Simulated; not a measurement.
Computed results, one entry a study. Some values are withheld and marked by numbers in brackets.

```
1T-IrSeTe bilayer (AA) in a perpendicular field
1.0
     3.76717    0.00000    0.00000
    -1.88359    3.26247    0.00000
     0.00000    0.00000   25.71745
Te Ir Se
2 2 2
Direct
  0.66667 0.33333 0.34996
  0.66667 0.33333 0.54705
  0.00000 0.00000 0.40617
  0.00000 0.00000 0.60477
  0.33333 0.66667 0.45346
  0.33333 0.66667 0.65004
# method: plane-wave DFT, LDA, built-in PAW (and 2 further levels or steps)
# program: unnamed code
# settings of one run: cutoff 420 eV, 18×18×1 k-mesh, smearing width 0.05 eV, 2 layers, stack 1T-IrSeTe bilayer (AA), PAW set soft 2
# cost: 9 runs, 8.2 min in all on 4 threads of Intel Xeon Platinum 8375C at 2.90GHz (Ice Lake), shared host (the runs of this entry)
# notes: The program’s warnings: xc potential rough in thin density. There is no gap over 0.03 eV, with or without the field. The first relaxation ran with spin and lost its moment, and the later runs have none; other magnetic states were not tried. Spin-orbit coupling is left out, which matters for the bands of elements this heavy.
# gap without field: none
# work function, upper face: 5.20 eV
# step between the vacuum levels: [1]
# equivalent conductor thickness, atoms held: 10.2 Å
```

**Question.** What are the withheld values?

[1] step between the vacuum levels (1T-IrSeTe bilayer, AA): 0.140 eV. The two faces differ: the vacuum level above lies 0.14 eV higher than the one below.

[Logs are printed without paths, hosts, clocks, repeated set-up lines and the standing remarks that a program may print on its own settings, such as how far it seeks lower states.]

[Hosts, paths, dates, database ids (printed as entryN), source tags and the programs' standing remarks are cut or masked in the printed files.]

[Maps of the electrostatic potential energy from the program leave out the sawtooth potential of an applied field or a dipole correction, so their vacuum need not be flat; planar profiles and work functions include it.]
